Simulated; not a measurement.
# A thicker film of SrZrO3 (001), SrO faces from four thinner ones

In a field along its normal an insulating film takes a dipole p. Written as a length, p/(ε₀AE), it should grow by 1 − 1/ε for each ångström added.

How it was computed: unnamed code, plane waves with PAW datasets (the program's set soft_2), PBEsol; perovskite films relaxed at a bulk in-plane lattice constant near the measured one, then held in weak fields of both signs with a dipole correction (A is the cell's area, E the outer field).

```tsv
run	distance between the outer atoms (Å)	p/(ε₀AE) (Å)
2 units	8.305	8.646
3 units	12.449	11.846
4 units	16.595	15.084
5 units	20.738	18.328
6 units	24.882	?
```

Q: Estimate the withheld value from the rows shown.

A least-squares line through the 4 rows shown has slope 0.7790 and intercept 2.1636; no row lies more than 0.015 Å off it. That slope means ε = 1/(1 − 0.7790) = 4.52. At 24.882 it gives 0.7790 × 24.882 + 2.1636 = 21.547 Å, beyond the rows fitted. Rounding and scatter of the rows alone allow about ±0.026 Å there.

The run itself gives 21.576 Å: a miss of +0.029 Å, or 0.1 % of the value. The length is met to within 1 %, though ε is more sensitive than the length: the two thickest films give ε = 4.62.

**Limits.** This is the electronic response alone. A unit is one step of the cut along the normal (a plane, a pair of planes or a cell), and the layers relax along it, away from their bulk spacing where the functional's lattice constant differs from the one held.

Wall times in the study that this comes from, which may hold more runs than are used here (PBEsol, k-mesh 6×6×1, cutoff 420 eV), all on 4 threads of Arm Neoverse V1, shared host:

| run | formula | atoms | runs | wall time |
| --- | --- | --- | --- | --- |
| relaxation of atoms | Sr3Zr2O7 | 12 | 3 | 37 to 39 s each |
| SCF | Sr3Zr2O7 | 12 | 3 | 10 to 13 s each |
| relaxation of atoms | Sr4Zr3O10 | 17 | 1 | 83 s |
| SCF | Sr4Zr3O10 | 17 | 3 | 20 to 24 s each |
| relaxation of atoms | Sr5Zr4O13 | 22 | 3 | 2.3 to 2.6 min each |
| SCF | Sr5Zr4O13 | 22 | 3 | 33 to 40 s each |
| relaxation of atoms | Sr6Zr5O16 | 27 | 3 | 3.4 min each |
| SCF | Sr6Zr5O16 | 27 | 3 | 50 to 62 s each |
| relaxation of atoms | Sr7Zr6O19 | 32 | 1 | 4.4 min |
| SCF and DOS | Sr7Zr6O19 | 32 | 1 | 68 s |
| SCF | Sr7Zr6O19 | 32 | 2 | 79 to 80 s each |

[Logs are printed without paths, hosts, clocks, repeated set-up lines and the standing remarks that a program may print on its own settings, such as how far it seeks lower states.]
